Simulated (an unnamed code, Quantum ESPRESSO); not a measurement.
# STM maps of hBN, 4×4 cell, one N replaced by O, part 2 of 3

Aim: filled- and empty-state images of hBN, 4×4 cell, one N replaced by O in the Tersoff-Hamann picture.

Quantum ESPRESSO 7.5; plane-wave DFT, LDA, GBRV ultrasoft pseudopotentials; geometry and cross-check by the unnamed code with PAW datasets.

So far. Step 2 (Relaxation with the unnamed code): The relaxation lowers the energy by 6 meV an atom. Step 4 (Potential by pp.x): The vacuum is flat to 0.1 meV/Å, so its level is well defined. Inside the slab the curve depends on the local part of the pseudopotentials; only the vacuum level has a meaning of its own.

### Step 7. Image for the window 0 to 1 eV

ildos1.in reads:

```
&inputpp
  prefix = 'nscf'
  outdir = './out'
  filplot = 'ildos1.dat'
  plot_num = 10
  emin = 0.6695
  emax = 1.6695
/
```

Started as:

```bash
OMP_NUM_THREADS=1 mpirun -n 8 pp.x -in ildos1.in > ildos1.out
```

Read from the output:

```
corrugation, 0 to 1 eV, current set at 3.5 Å                                   : 0.7375 Å
decay constant κ of the states from 0 to 1 eV (the density falls as exp(−2κz)) : 0.4971 Å⁻¹
```

Window 0 to 1 eV. Planar mean of the window's density against height over the top atom:

```
height over the top atom (Å)  planar mean of the window's density (e/Å³)
                        1.50                                      0.0176
                        1.70                                      0.0134
                        1.90                                      0.0106
                        2.10                                     0.00850
                        2.30                                     0.00694
                        2.50                                     0.00570
                        2.70                                     0.00469
                        2.90                                     0.00386
                        3.10                                     0.00316
                        3.30                                     0.00259
                        3.50                                     0.00212
                        3.70                                     0.00173
                        3.90                                     0.00142
                        4.10                                     0.00117
                        4.30                                      9.6e-4
                        4.50                                      8.0e-4
                        4.70                                      6.6e-4
                        4.90                                      5.5e-4
```

Density over a1 and a2. Window 0 to 1 eV about the Fermi level; constant height, 2.5 Å over the top atom.

Ten even steps from '_' (0.38 × 1e-2 e/Å³) to '@' (1.09 × 1e-2 e/Å³), each cell a mean:
```
**%%@@@@@@%%##++====--::::....____......____....::::----==++
**%%@@@@%%**++==------::..______......______....::------==++
**####**++==--::::::::..____________________....::::::----==
++++++==--::::::::....______________________....::::::::--==
------::::::........________________________......::::::::--
::::::::::::......__________________________....::::::::::::
::::::::::....____......__________......____....::::::::::::
::::::::....____......____________....______..::::::::......
..::....__________..____________....________....::..........
......______________________________________..........__....
............................................................
....::::::..........::::..........::::::..........::::......
..::::::::::..::::::--::::::..::::::::::........::::::......
::::::::::::::::------::::::::::::::::........::::::........
::::::::::::----====----::::::::::::....__............__....
::::----====++++++++======----::::........................::
--==++****##########****++==--::::::::..............::::::::
==**##%%@@%%%%%%%%@@%%##++==--::::::::::........::::::::::--
++##@@@@@@@@@@@@@@@@%%**++--::::::::::....__..::::::::::----
**%%@@@@@@@@@@@@@@%%##++--::::::::::..______....::::::::--==
**%%@@@@@@@@@@%%%%**++--::::........________......::::::--++
**%%@@@@@@@@%%##**++----::........__________......::::--==++
```
Columns: a1 from 0 to 0.979; rows upwards: a2 from 0 to 0.979.

Density over a1 and a2. Window 0 to 1 eV about the Fermi level; constant height, 3.5 Å over the top atom.

Values in units of 1e-3 e/Å³, 12 rows by 16 columns, each cell a mean:
```
3.0 3.2 3.1 2.8 2.5 2.2 2.0 1.8 1.7 1.7 1.7 1.8 1.9 2.1 2.3 2.7
2.7 2.8 2.6 2.3 2.1 1.9 1.8 1.7 1.7 1.7 1.7 1.8 1.9 2.1 2.3 2.5
2.4 2.3 2.2 2.0 1.9 1.8 1.7 1.6 1.6 1.6 1.7 1.8 1.9 2.0 2.2 2.3
2.1 2.0 1.9 1.8 1.8 1.7 1.7 1.6 1.6 1.7 1.7 1.8 1.9 2.0 2.1 2.1
1.9 1.9 1.8 1.8 1.7 1.7 1.7 1.7 1.7 1.7 1.7 1.8 1.9 1.9 1.9 1.9
1.9 1.8 1.8 1.8 1.8 1.8 1.8 1.8 1.8 1.8 1.8 1.8 1.9 1.9 1.9 1.9
1.9 1.9 1.9 2.0 2.0 2.0 2.0 2.0 1.9 1.9 1.9 1.9 1.9 1.9 1.9 1.9
2.0 2.1 2.2 2.2 2.3 2.3 2.2 2.2 2.1 2.0 1.9 1.9 1.9 1.9 1.9 1.9
2.2 2.4 2.6 2.7 2.7 2.7 2.5 2.4 2.2 2.0 1.9 1.9 1.9 1.9 1.9 2.0
2.6 2.9 3.1 3.2 3.2 3.0 2.7 2.4 2.1 2.0 1.9 1.9 1.9 2.0 2.1 2.3
2.9 3.3 3.5 3.5 3.3 3.0 2.5 2.2 2.0 1.9 1.8 1.8 1.9 2.0 2.2 2.5
3.0 3.4 3.4 3.3 3.0 2.6 2.2 2.0 1.9 1.8 1.7 1.8 1.9 2.0 2.3 2.6
```
Columns: a1 from 0 to 0.979; rows upwards: a2 from 0 to 0.979.

Tip height over the top atom over a1 and a2. Window 0 to 1 eV about the Fermi level; constant current, set by the mean density at 3.5 Å.

Values in Å, 12 rows by 16 columns, each cell a mean:
```
3.81 3.85 3.84 3.76 3.66 3.54 3.43 3.34 3.29 3.28 3.28 3.31 3.39 3.49 3.60 3.71
3.73 3.74 3.68 3.59 3.50 3.41 3.31 3.25 3.24 3.24 3.24 3.30 3.39 3.48 3.57 3.67
3.60 3.58 3.52 3.44 3.37 3.30 3.23 3.21 3.20 3.21 3.24 3.30 3.38 3.45 3.52 3.58
3.48 3.46 3.41 3.35 3.30 3.27 3.23 3.20 3.22 3.25 3.28 3.32 3.38 3.44 3.47 3.49
3.41 3.39 3.34 3.30 3.28 3.27 3.24 3.23 3.26 3.28 3.29 3.33 3.38 3.41 3.41 3.41
3.37 3.35 3.34 3.33 3.32 3.32 3.31 3.31 3.32 3.33 3.34 3.35 3.37 3.38 3.37 3.37
3.38 3.40 3.41 3.42 3.43 3.44 3.43 3.42 3.41 3.41 3.39 3.37 3.38 3.39 3.38 3.37
3.44 3.49 3.52 3.55 3.57 3.58 3.55 3.52 3.49 3.45 3.40 3.37 3.38 3.38 3.38 3.39
3.54 3.62 3.68 3.72 3.74 3.72 3.67 3.60 3.52 3.45 3.40 3.37 3.37 3.38 3.41 3.46
3.67 3.77 3.84 3.86 3.85 3.81 3.72 3.61 3.51 3.44 3.39 3.36 3.37 3.42 3.48 3.56
3.78 3.87 3.92 3.92 3.88 3.79 3.67 3.54 3.46 3.39 3.34 3.33 3.38 3.44 3.53 3.65
3.82 3.89 3.92 3.88 3.80 3.68 3.55 3.44 3.37 3.31 3.29 3.32 3.38 3.46 3.57 3.70
```
Columns: a1 from 0 to 0.979; rows upwards: a2 from 0 to 0.979.

### Step 8. Image for the window -0.4 to 0.4 eV

ildos2.in reads:

```
&inputpp
  prefix = 'nscf'
  outdir = './out'
  filplot = 'ildos2.dat'
  plot_num = 10
  emin = 0.2695
  emax = 1.0695
/
```

Started as:

```bash
OMP_NUM_THREADS=1 mpirun -n 8 pp.x -in ildos2.in > ildos2.out
```

Read from the output:

```
corrugation, -0.4 to 0.4 eV, current set at 3.5 Å                                   : 0.8774 Å
decay constant κ of the states from -0.4 to 0.4 eV (the density falls as exp(−2κz)) : 0.5699 Å⁻¹
```

Window -0.4 to 0.4 eV. Planar mean of the window's density against height over the top atom:

```
height over the top atom (Å)  planar mean of the window's density (e/Å³)
                        1.50                                     0.00811
                        1.70                                     0.00533
                        1.90                                     0.00361
                        2.10                                     0.00252
                        2.30                                     0.00183
                        2.50                                     0.00137
                        2.70                                     0.00105
                        2.90                                      8.2e-4
                        3.10                                      6.5e-4
                        3.30                                      5.2e-4
                        3.50                                      4.1e-4
                        3.70                                      3.3e-4
                        3.90                                      2.7e-4
                        4.10                                      2.2e-4
                        4.30                                      1.8e-4
                        4.50                                      1.5e-4
                        4.70                                      1.2e-4
                        4.90                                      1.0e-4
```

Tip height over the top atom over a1 and a2. Window -0.4 to 0.4 eV about the Fermi level; constant current, set by the mean density at 3.5 Å.

Ten even steps from '_' (3.15 Å) to '@' (4.01 Å), each cell a mean:
```
%%%%@@@@@@%%%%##**++====--::::..............::::--====++**##
%%%%%%%%%%##****++====--::::................::----====++**##
####%%####**++====----::..________________..::----====++++**
**##****++====------::..__________________..::::----====++**
++++++====------::::..____________________..::::------==++++
======------::::....____________________....::::------======
----------::::........______________........::::------------
::::::::::............__________..............::::::::::::::
::::::....______....____________......____....::::::::....::
......................______................................
............::::::::::::::::::::::::........................
....::::::::::::------------::::::::::::....................
::::::------------======------------::::....................
::--------==================--------::::....................
----======++++++++++++++++======----::::..................::
====++********######******++++====--::::..............::::--
++****####%%%%%%%%%%######**++==----::::..........::::----==
**##%%%%@@@@@@@@@@@@%%%%##**++==----::::........::::----==++
##%%%%@@@@@@@@@@@@@@%%##**++====----::::......::::----==++**
##%%@@@@@@@@@@@@@@%%%%##++====----::::........::------==++**
%%%%@@@@@@@@@@@@%%%%**++====----::::..____..::::----====**##
%%@@@@@@@@@@@@%%##**++====----::......__....::::----==++**##
```
Columns: a1 from 0 to 0.979; rows upwards: a2 from 0 to 0.979.

### Step 9. Cross-check with the unnamed code

As a check, the same structure is run in the unnamed code.

Level of this step: plane-wave DFT, PBE, unnamed-code PAW (unnamed code).

input.yaml reads:

```yaml
crystal:
  lattice:
    - [10.048, 0.0, 0.0]
    - [-5.024, 8.7018232572, 0.0]
    - [0.0, 0.0, 15.0]
  atoms:
    - { symbol: O, position: [0.1666666667, 0.0833333333, 0.5], spin: 1.0 }
    - { symbol: "N", position: [0.1669702801, 0.3327892768, 0.5] }
    - { symbol: "N", position: [0.1667561153, 0.5833780577, 0.5] }
    - { symbol: "N", position: [0.1669702801, 0.8341810034, 0.5] }
    - { symbol: "N", position: [0.4158189966, 0.0830297199, 0.5] }
    - { symbol: "N", position: [0.4158189966, 0.3327892768, 0.5] }
    - { symbol: "N", position: [0.4167450819, 0.5834901638, 0.5] }
    - { symbol: "N", position: [0.4167450819, 0.8332549181, 0.5] }
    - { symbol: "N", position: [0.6666219423, 0.0832438847, 0.5] }
    - { symbol: "N", position: [0.6665462828, 0.3332731414, 0.5] }
    - { symbol: "N", position: [0.6666219423, 0.5833780577, 0.5] }
    - { symbol: "N", position: [0.6665098362, 0.8332549181, 0.5] }
    - { symbol: "N", position: [0.9172107232, 0.0830297199, 0.5] }
    - { symbol: "N", position: [0.9167268586, 0.3332731414, 0.5] }
    - { symbol: "N", position: [0.9167268586, 0.5834537172, 0.5] }
    - { symbol: "N", position: [0.9172107232, 0.8341810034, 0.5] }
    - { symbol: B, position: [0.0806025354, 0.1693974646, 0.5] }
    - { symbol: B, position: [0.0832128608, 0.4170082234, 0.5] }
    - { symbol: B, position: [0.0832128608, 0.6662046374, 0.5] }
    - { symbol: B, position: [0.0806025354, 0.9112050709, 0.5] }
    - { symbol: B, position: [0.3387949291, 0.1693974646, 0.5] }
    - { symbol: B, position: [0.3340196235, 0.4180392469, 0.5] }
    - { symbol: B, position: [0.333820958, 0.666910479, 0.5] }
    - { symbol: B, position: [0.3340196235, 0.9159803765, 0.5] }
    - { symbol: B, position: [0.5837953626, 0.1667871392, 0.5] }
    - { symbol: B, position: [0.5837953626, 0.4170082234, 0.5] }
    - { symbol: B, position: [0.583089521, 0.666910479, 0.5] }
    - { symbol: B, position: [0.583089521, 0.916179042, 0.5] }
    - { symbol: B, position: [0.8329917766, 0.1667871392, 0.5] }
    - { symbol: B, position: [0.8333333333, 0.4166666667, 0.5] }
    - { symbol: B, position: [0.8329917766, 0.6662046374, 0.5] }
    - { symbol: B, position: [0.8319607531, 0.9159803765, 0.5] }
magnetization:
  spin_polarized: true
kpoints:
  mp_grid: { grid: [5, 5, 1] }
hamiltonian:
  xc: pbe
scf:
  occupations: { method: fermi_dirac, width: 0.05 }
  convergence: { dr2_threshold: 1.0e-08 }
output:
  band_densities:
    - { e_range: [-1.0, 0.0] }
    - { e_range: [0.0, 1.0] }
    - { e_range: [-0.4, 0.4] }
  write_potential: true
  write_density: true
  volumetric_format: npy
```

Started as:

```bash
dft run input.yaml --threads 8 --pin off --max-ram 16384MiB --backend cpu --events-out ev --progress --plain --runs-dir out
```

Run time: 51 s. Hardware: 8 threads; peak memory 5 GiB.

Numbers from this step:

| Property | Result |
| --- | --- |
| free energy | -8858.1453 eV |
| energy at zero smearing | -8858.1103 eV |
| smearing term TS | 0.07014 eV |
| Fermi energy | 0.9363 eV |
| gap by band count | 7.30e-4 eV |
| magnetization | 0.9808 μB |
| absolute magnetization | 1.256 μB |
| decay constant κ of the states from -1 to 0 eV (the density falls as exp(−2κz)) | 0.8360 Å⁻¹ |
| apparent barrier height (κ/0.512)², -1 to 0 eV | 2.663 eV |
| corrugation, 0 to 1 eV, current set at 3.5 Å | 0.8277 Å |
| decay constant κ of the states from 0 to 1 eV (the density falls as exp(−2κz)) | 0.4102 Å⁻¹ |
| apparent barrier height (κ/0.512)², 0 to 1 eV | 0.6412 eV |
| corrugation, -0.4 to 0.4 eV, current set at 3.5 Å | 1.110 Å |
| decay constant κ of the states from -0.4 to 0.4 eV (the density falls as exp(−2κz)) | 0.4242 Å⁻¹ |

Tip height over the top atom over a1 and a2. Window 0 to 1 eV about the Fermi level; constant current, set by the mean density at 3.5 Å.

Ten even steps from '0' (3.15 Å) to '9' (3.97 Å), each cell a mean:
```
888999887765543322111111111223445667
788888776654432211110001111223445667
777777665443321100000000011223445566
666665544332211000000000011223344556
555554433221100000000000011223344455
444443322211100000000000111223334444
333333221111000000000011111223333334
333322211111000000000111111223333333
222221111111100000011111112222222222
222221111111111111111111122222222222
222222222222222222222222222222222222
222222222223333322222222222222222222
233333333334443333333333222222322222
333344444455554444443333222222222222
344455556666665555444333222222222233
445566677777766655444333222222223334
556777888888877665544333222222233344
667888999998877665443332222222333445
778899999998877655433322222223334456
788999999998876554332221112223344566
889999999987765443322111111223344567
889999998877654432221111111223345667
```
Columns: a1 from 0 to 0.972; rows upwards: a2 from 0 to 0.972.

[end of part 2 of 3]

[Logs are printed without paths, hosts, clocks, repeated set-up lines and the standing remarks that a program may print on its own settings, such as how far it seeks lower states.]

[Hosts, paths, dates, database ids (printed as entryN), source tags and the programs' standing remarks are cut or masked in the printed files.]

[Maps of the electrostatic potential energy from the unnamed code leave out the sawtooth potential of an applied field or a dipole correction, so their vacuum need not be flat; planar profiles and work functions include it.]
